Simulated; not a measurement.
## Zr(0001) / 1 layer Mg(0001) / Zr(0001): conductance against the length of the lead

Aim: how far does the length of the lead move the conductance of Zr(0001) / 1 layer Mg(0001) / Zr(0001), and what does each rung cost?

Program: an electronic-structure code. Level of theory: plane-wave DFT, PBE, PAW files; ballistic transport by layer matching (Landauer), zero bias. Results are calculated unless marked as measured.

### Step 1. The starting structure

The cell holds 10 atoms: 9 Zr and 1 Mg. Cell: a = 3.232 Å, b = 3.232 Å, c = 25.730 Å, α = 90.0°, β = 90.0°, γ = 120.0°. It derives from Zr and Mg. Regions: lead, 9 atoms (9 Zr); films, 1 atom (1 Mg). The structure is stacked along c, and the current runs across the ab planes.

Structure file:

```cif
data_structure
_symmetry_space_group_name_H-M 'P 1'
_symmetry_Int_Tables_number 1
_cell_length_a 3.2320
_cell_length_b 3.2320
_cell_length_c 25.7302
_cell_angle_alpha 90.000
_cell_angle_beta 90.000
_cell_angle_gamma 120.000
_cell_volume 232.76
loop_
_atom_site_label
_atom_site_type_symbol
_atom_site_fract_x
_atom_site_fract_y
_atom_site_fract_z
_atom_site_occupancy
Zr1 Zr 0.33333 0.66667 0.05001 1
Zr2 Zr 0.66667 0.33333 0.15003 1
Zr3 Zr 0.33333 0.66667 0.25005 1
Zr4 Zr 0.66667 0.33333 0.35007 1
Mg5 Mg 0.33333 0.66667 0.44999 1
Zr6 Zr 0.66667 0.33333 0.54992 1
Zr7 Zr 0.33333 0.66667 0.64993 1
Zr8 Zr 0.66667 0.33333 0.74995 1
Zr9 Zr 0.33333 0.66667 0.84997 1
Zr10 Zr 0.66667 0.33333 0.94999 1
```

### Step 2. Rung 3

This rung of a ladder sets the length of the lead to 9 layers. Energies from -0.27 to 0.27 eV in steps of 0.036 eV cover the slope of the Fermi function at 300 K, so the program can form a conductance.

input.yaml

```yaml
crystal:
  lattice:
    - [3.232, 0.0, 0.0]
    - [-1.616, 2.798994105, 0.0]
    - [0.0, 0.0, 25.7301506587]
  atoms:
    - { symbol: Zr, position: [0.3333333333, 0.6666666667, 0.0500094235] }
    - { symbol: Zr, position: [0.6666666667, 0.3333333333, 0.1500282704] }
    - { symbol: Zr, position: [0.3333333333, 0.6666666667, 0.2500471173] }
    - { symbol: Zr, position: [0.6666666667, 0.3333333333, 0.3500659642] }
    - { symbol: Mg, position: [0.3333333333, 0.6666666667, 0.4499905765] }
    - { symbol: Zr, position: [0.6666666667, 0.3333333333, 0.5499151889] }
    - { symbol: Zr, position: [0.3333333333, 0.6666666667, 0.6499340358] }
    - { symbol: Zr, position: [0.6666666667, 0.3333333333, 0.7499528827] }
    - { symbol: Zr, position: [0.3333333333, 0.6666666667, 0.8499717296] }
    - { symbol: Zr, position: [0.6666666667, 0.3333333333, 0.9499905765] }
kpoints:
  mp_grid: { grid: [11, 11, 2] }
hamiltonian:
  xc: pbe
scf:
  occupations: { method: fermi_dirac, width: 0.1 }
output:
  transmission:
    leads: [[0, 2]]
    kmesh: [18, 18]
    e_range: [-0.27, 0.27]
    de: 0.036
```

On the command line:

```sh
$ dft run input.yaml --threads 4 --pin off --max-ram 8192MiB --backend cpu --events-out ev --progress --plain --runs-dir out
```

Numbers of over 12 decimals in the logs are rounded to 6 here.

What it wrote:

```text
Engine: dft, aarch64-unknown-linux-gnu
Pseudopotentials: kind: paw
Pseudopotential: Zr, paw, valence charge 12, recommended cutoff 420 eV (normal), Zr.paw
Pseudopotential: Mg, paw, valence charge 10, recommended cutoff 420 eV (normal), Mg.paw
Functional definition: PBE
  parameter kappa = 0.804
  parameter beta = 0.066725
  exchange = pbe_x(kappa = kappa, mu = beta*pi^2/3)
  correlation = pbe_c(beta = beta)
Crystal: 10 atoms, lattice volume = 232.764 Å³
Basis set: ecut = 420 eV, 4621 PW (Γ)
Bands: 71, of which v1, the nominal top of the filled ones, is band 59 counted from 1 (58 counted from 0)
Symmetry: 12 space group operations
Space group: P-6m2 (ITA 187), of the structure as read, at distance tolerance 6.2e-5 Å
k-points: 32 of 242 (time reversal used)
Non-local potential: Zr, projectors of the file, l = 0: 3, l = 1: 2, l = 2: 2, l = 3: 2
Non-local potential: Mg, projectors of the file, l = 0: 3, l = 1: 2, l = 2: 1
PAW form: soft (Blöchl's): semilocal exchange-correlation on the pseudo side does not see the compensation charge
PAW one-centre angular grid: Zr, 590 points (default); XC on 64 Gauss nodes
PAW one-centre angular grid: Mg, 110 points (default); XC on 64 Gauss nodes
Initial density: superposition of atomic densities (neutral atoms: chi_scale 0, normalization atom), corrected by the library's trained network
Initial wavefunctions: pseudopotential atomic-orbital guess
Functional: x = pbe(κ = 0.804, μ = 0.219515), c = pbe(β = 0.066725)
SCF iter   1: F=—  HF=-39578.235440 eV  |F-HF|=—  |Δ(HF+E_count)|=         —  Δρ=3.93e-3  dr2=1.37e0  ethr=1.77e-3  ⟨swp⟩=7.1  Hψ=9189  notcnv=0
preconditioner: auto → Kerker (q_TF=auto, 2.436 Å⁻¹)  [metal: Δε(μ)=0.001 eV  Ē_g=2.548 eV  σ=0.100 eV  W_gap=0.00  n_scr=60 (ndim 8)  ℏωp=15.0 eV  f_vac=0.000  D(μ)=11.16/eV (n_scr^D=114)]
SCF iter   2: F=—  HF=-39578.226722 eV  |F-HF|=—  |Δ(HF+E_count)|=   8.72e-3  Δρ=1.98e-3  dr2=4.80e-2  ethr=1.16e-3  ⟨swp⟩=1.0  Hψ=2624  notcnv=0
SCF iter   3: F=—  HF=-39578.226221 eV  |F-HF|=—  |Δ(HF+E_count)|=   5.01e-4  Δρ=9.03e-4  dr2=2.67e-2  ethr=4.07e-5  ⟨swp⟩=1.1  Hψ=2275  notcnv=0
SCF iter   4: F=—  HF=-39578.225850 eV  |F-HF|=—  |Δ(HF+E_count)|=   3.71e-4  Δρ=2.38e-4  dr2=8.72e-4  ethr=2.27e-5  ⟨swp⟩=1.1  Hψ=2274  notcnv=0
SCF iter   5: F=—  HF=-39578.225805 eV  |F-HF|=—  |Δ(HF+E_count)|=   4.48e-5  Δρ=1.11e-4  dr2=1.59e-4  ethr=7.39e-7  ⟨swp⟩=2.1  Hψ=3587  notcnv=0
SCF iter   6: F=—  HF=-39578.225796 eV  |F-HF|=—  |Δ(HF+E_count)|=   9.29e-6  Δρ=3.07e-5  dr2=2.50e-5  ethr=1.35e-7  ⟨swp⟩=2.0  Hψ=2809  notcnv=0
SCF iter   7: F=—  HF=-39578.225561 eV  |F-HF|=—  |Δ(HF+E_count)|=   2.34e-4  Δρ=1.37e-5  dr2=3.73e-6  ethr=2.12e-8  ⟨swp⟩=1.6  Hψ=2485  notcnv=0
SCF iter   8: F=-39578.225561 eV  HF=-39578.225561 eV  |F-HF|=7.02e-8  |Δ(HF+E_count)|=   7.45e-8  Δρ=4.28e-6  dr2=9.88e-8  ethr=8.47e-11  ⟨swp⟩=2.4  Hψ=6891  notcnv=0
the search or the solves at the SCF's close seem to have found levels that the self-consistency loop had missed (the run counts 1). By its estimate they hold 1.50e-7 electrons. The energies and the density leave them out; if the run goes on with those levels, later outputs use occupations computed again with them
SCF 1 converged in 8 iterations: F = -39578.225561 eV  dr2 = 9.88e-8
  greatest PAW one-centre occupation: 1.000 electrons in one spin orbital (limit 2), on the Mg atom at site 4 (counted from 0), in its partial waves of l = 0
transmission: 167 of 1665 steps passed
transmission: 333 of 1665 steps passed
[...]
transmission: 1665 of 1665 steps passed
SCF converged after 8 iterations
Free energy (F): -39578.225561 eV
Harris-Foulkes:  -39578.225561 eV  (|F-HF|=7.02e-8)
Internal energy: -39577.857132 eV  (E = F + TS)
E sigma→0 (E₀):  -39578.041347 eV
Entropy (-TS):   -0.368429 eV (-36.843 meV/atom)
Fermi energy:    13.081380 eV
--- Per-component energies (eV) ---
  E_band       = -1243.295574
  E_kinetic    = 3067.515491
  E_local      = -7404.550379  (includes V_loc(G=0)·N_el)
  E_nonlocal   = 820.755699
  E_hartree    = 2388.813171
  E_xc         = -1481.058893
  E_vxc        = -1751.941305  (∫ρ·V_xc dr)
  E_paw        = -26879.357800  (= ΣΔE_a)
  E_vpaw       = -752.691803  (= ΣTr[D̂ρ^β])
  E_aug_tail   = 0.000217  (compensation charges beyond the density's cutoff)
  E_ewald      = -10089.974639
  E_smearing   = -0.368429  (= −TS)
  E_closure    = 0.000000  (closes the sum)
  Σ components = -39578.225561   (vs F -39578.225561, Δ=0.00e0)
--- Band table (eV; the first three rows and the last of 32) ---
  k-point 0: bands = [... 55 lower, 13.7848, 13.8191, 13.8191, 13.8238, 13.8238, 13.9071, 13.9248, 13.9248, ... 8 higher]
  k-point 1: bands = [... 55 lower, 13.8193, 13.8193, 13.8236, 13.8236, 13.8651, 13.8933, 13.9241, 13.9241, ... 8 higher]
  k-point 2: bands = [... 55 lower, 13.4888, 13.5337, 13.6014, 13.6227, 13.6752, 13.7552, 13.9098, 13.9857, ... 8 higher]
  k-point 31: bands = [... 55 lower, 12.0844, 12.1704, 12.3498, 12.4647, 12.8310, 12.9337, 13.0970, 13.1666, ... 8 higher]
--- Transmission ---
  basis      : 85 plane waves across, 45 finite elements along
  points     : 37, standing for a mesh of 18 x 18
  filling    : by the input's occupations and mesh, since the crystals that have channels conduct as metals do. If one of these is a semiconductor, that mesh has misplaced its level
  energies   : 16 from -0.270000 to 0.270000 eV about the Fermi level, 0.036000 eV apart; the leads are filled to 0.000000 eV, and channels, transmission and decay are at 0.018000 eV
  crystal 0  : Zr2, at the sites [0, 2], period 5.1470 Å, over 23.16 Å; its Hamiltonian steps by up to 35.4 meV: too much for a lead, lay more layers or, if its atoms are ordered, name the step of that order
    offset         : up to 0.0000 Å between an atom of the period and one for which it stands
    filled         : 44.6 meV under the level at which it is neutral
    channels       : 7.530864e-1 a spin
    conductance    : 6.0089e14 S/m² at 300 K; may be off by some 0.6 % by where its bands' edges are placed, 18.7 % from the k-mesh, 12.3 % from the distance to neutral
    slowest decay  : 0.0508 /Å at (0.2222, 0.1667)
  junction   : crystal 0 to crystal 0, -0.70 to 19.89 Å
    transmission   : 1.669724e-1 a spin
    conductance    : 1.4229e14 S/m² at 300 K (1.4183e14 on every other point, 1.4129e14 on every other energy)
    error estimate : 0.7 % from the energy spacing and 3.8 % from band edges of the leads and from resonances (wavevectors taken as independent; lower de), 10.5 % from the k-mesh, 54.0 % from the steps of its leads' Hamiltonians or their offsets (lay more layers), 27.9 % from the distance to neutral
    resistance     : 5.3561e-3 Ω µm² beyond half of each lead's own
```

Run time: 63 s. Hardware: 4 threads of Arm Neoverse V2, shared host; peak memory 0.88 GiB.

Numbers from this step:

```
free energy                                                                : -39578.2256 eV
energy at zero smearing                                                    : -39578.0413 eV
Fermi energy                                                               : 13.08 eV
cell area                                                                  : 9.046 Å²
step of the lead's potential                                               : 35.4 meV
ballistic conductance of the lead                                          : 6.01e14 S/m²
estimated errors of the lead's conductance                                 : 0.6, 18.7, 12.3 % (band edges, k-mesh, distance from neutral)
lead conductance per cell                                                  : 0.7016 G₀
conductance of the junction                                                : 1.42e14 S/m²
junction conductance per cell                                              : 0.1661 G₀
estimated errors of the junction's conductance                             : 0.7, 3.8, 10.5, 54, 27.9 % (energy step, band edges, k-mesh, leads' steps, distance from neutral)
area resistance that the stack adds (contact term taken off, spin by spin) : 5.356 fΩ m²
```

Per spin. The transmission, zone mean by energy, zero at the Fermi level:

```
energy (eV)  transmission, zone mean
     -0.270                   0.0628
     -0.234                   0.0560
     -0.198                    0.107
     -0.162                    0.109
     -0.126                    0.122
     -0.090                    0.120
     -0.054                    0.125
     -0.018                    0.139
      0.018                    0.167
      0.054                    0.232
      0.090                    0.258
      0.126                    0.317
      0.162                    0.363
      0.198                    0.402
      0.234                    0.420
      0.270                    0.519
```

Per spin. The open channels, zone mean, lead by energy, zero at the Fermi level:

```csv
energy (eV),"open channels, zone mean, lead"
-0.270,0.417
-0.234,0.343
-0.198,0.491
-0.162,0.519
-0.126,0.5
-0.090,0.5
-0.054,0.611
-0.018,0.630
0.018,0.753
0.054,0.796
0.090,0.833
0.126,0.981
0.162,1
0.198,1.11
0.234,1.06
0.270,1.24
```

Transmission over k1 and k2. At -0.0180 eV from the Fermi level (the log's summary may quote the solved energy on the other side of it).

Ten even steps from '_' (0.000) to '@' (0.839):
```
________________________++@@@@@@++__
________________________++##----##++
__________________________@@--__--@@
**________________________**@@----@@
**__________________________**@@##@@
____________..++++..____________++++
____________++==--==++______________
____________++--____--++____________
____________..==______==..__________
______________++--____--++__________
________________++==--==++__________
__++++____________..++++..__________
**@@##@@**__________________________
**@@----@@**________________________
__@@--__--@@________________________
__++##----##++______________________
____++@@@@@@++______________________
________****______________****______
```
Columns: k1 (b1) from -0.5 to 0.444; rows upwards: k2 (b2) from -0.5 to 0.444.

The lead's potential steps by 35 meV from period to period, which the log calls too much for a lead. The program estimates the junction's conductance to 10 % from the k-mesh, 28 % from the leads' distance from neutral and 54 % from their steps; more lead layers would test the latter.

By hand: 1/G − 1/G_lead = 1/0.1423 − 1/0.6009 = 5.36 fΩ m² with G in 10¹⁵ S/m².

### Step 3. Rung 4

This rung of a ladder sets the length of the lead to 13 layers.

System of this step: Zr(0001) / 1 layer Mg(0001) / Zr(0001). The cell holds 14 atoms: 13 Zr and 1 Mg. Its edges and angles: a = 3.232 Å, b = 3.232 Å, c = 36.024 Å, α = 90.0°, β = 90.0°, γ = 120.0°. It derives from Zr and Mg. Regions: lead, 13 atoms (13 Zr); films, 1 atom (1 Mg). The structure is stacked along c, and the current runs across the ab planes.

input.yaml

```yaml
crystal:
  lattice:
    - [3.232, 0.0, 0.0]
    - [-1.616, 2.798994105, 0.0]
    - [0.0, 0.0, 36.0241506587]
  atoms:
    - { symbol: Zr, position: [0.3333333333, 0.6666666667, 0.0357190933] }
    - { symbol: Zr, position: [0.6666666667, 0.3333333333, 0.10715728] }
    - { symbol: Zr, position: [0.3333333333, 0.6666666667, 0.1785954667] }
    - { symbol: Zr, position: [0.6666666667, 0.3333333333, 0.2500336534] }
    - { symbol: Zr, position: [0.3333333333, 0.6666666667, 0.3214718401] }
    - { symbol: Zr, position: [0.6666666667, 0.3333333333, 0.3929100268] }
    - { symbol: Mg, position: [0.3333333333, 0.6666666667, 0.4642809067] }
    - { symbol: Zr, position: [0.6666666667, 0.3333333333, 0.5356517865] }
    - { symbol: Zr, position: [0.3333333333, 0.6666666667, 0.6070899732] }
    - { symbol: Zr, position: [0.6666666667, 0.3333333333, 0.6785281599] }
    - { symbol: Zr, position: [0.3333333333, 0.6666666667, 0.7499663466] }
    - { symbol: Zr, position: [0.6666666667, 0.3333333333, 0.8214045333] }
    - { symbol: Zr, position: [0.3333333333, 0.6666666667, 0.89284272] }
    - { symbol: Zr, position: [0.6666666667, 0.3333333333, 0.9642809067] }
kpoints:
  mp_grid: { grid: [11, 11, 1] }
hamiltonian:
  xc: pbe
scf:
  occupations: { method: fermi_dirac, width: 0.1 }
output:
  transmission:
    leads: [[0, 2]]
    kmesh: [18, 18]
    e_range: [-0.27, 0.27]
    de: 0.036
```

What it wrote:

```text
[...]
Crystal: 14 atoms, lattice volume = 325.887 Å³
Basis set: ecut = 420 eV, 6493 PW (Γ)
Bands: 100, of which v1, the nominal top of the filled ones, is band 83 counted from 1 (82 counted from 0)
Symmetry: 12 space group operations
[...]
k-points: 16 of 121 (time reversal used)
[...]
--- Transmission ---
  basis      : 85 plane waves across, 61 finite elements along
  points     : 37, standing for a mesh of 18 x 18
[...]
filled         : 45.6 meV under the level at which it is neutral
    channels       : 7.530864e-1 a spin
[...]
slowest decay  : 0.0515 /Å at (0.2222, 0.1667)
  junction   : crystal 0 to crystal 0, -0.70 to 30.18 Å
    transmission   : 1.743621e-1 a spin
[...]
resistance     : 5.4102e-3 Ω µm² beyond half of each lead's own
[key lines of the parts left out:]
SCF converged after 9 iterations
Free energy (F): -56313.632774 eV
Fermi energy:    13.335713 eV
```

Elapsed: 82 s, on 4 threads; peak memory 1.1 GiB.

This step gave:

```
free energy                                                                : -56313.6328 eV
energy at zero smearing                                                    : -56313.3785 eV
Fermi energy                                                               : 13.34 eV
step of the lead's potential                                               : 0.8 meV
ballistic conductance of the lead                                          : 5.99e14 S/m²
estimated errors of the lead's conductance                                 : 1.2, 18.6, 12.8 % (band edges, k-mesh, distance from neutral)
lead conductance per cell                                                  : 0.6992 G₀
conductance of the junction                                                : 1.41e14 S/m²
junction conductance per cell                                              : 0.1651 G₀
estimated errors of the junction's conductance                             : 1.1, 6.9, 10.7, 1.1, 28.7 % (energy step, band edges, k-mesh, leads' steps, distance from neutral)
area resistance that the stack adds (contact term taken off, spin by spin) : 5.410 fΩ m²
```

Per spin. The transmission, zone mean by energy, zero at the Fermi level:

```
energy (eV)  transmission, zone mean
     -0.270                   0.0629
     -0.234                   0.0565
     -0.198                    0.106
     -0.162                    0.108
     -0.126                    0.120
     -0.090                    0.119
     -0.054                    0.125
     -0.018                    0.136
      0.018                    0.174
      0.054                    0.230
      0.090                    0.258
      0.126                    0.316
      0.162                    0.362
      0.198                    0.401
      0.234                    0.420
      0.270                    0.518
```

The conductance of the junction is 1.4e14 S/m², 0.61 % under the 1.4e14 S/m² of the last finished run, within the error estimates, leads' steps apart, of 28 and 29 %.

(Part 1 of 2 ends here.)

[Logs are printed without paths, hosts, clocks, repeated set-up lines and the standing remarks that a program may print on its own settings, such as how far it seeks lower states.]

[Hosts, paths, dates, database ids (printed as entryN), source tags and the programs' standing remarks are cut or masked in the printed files.]
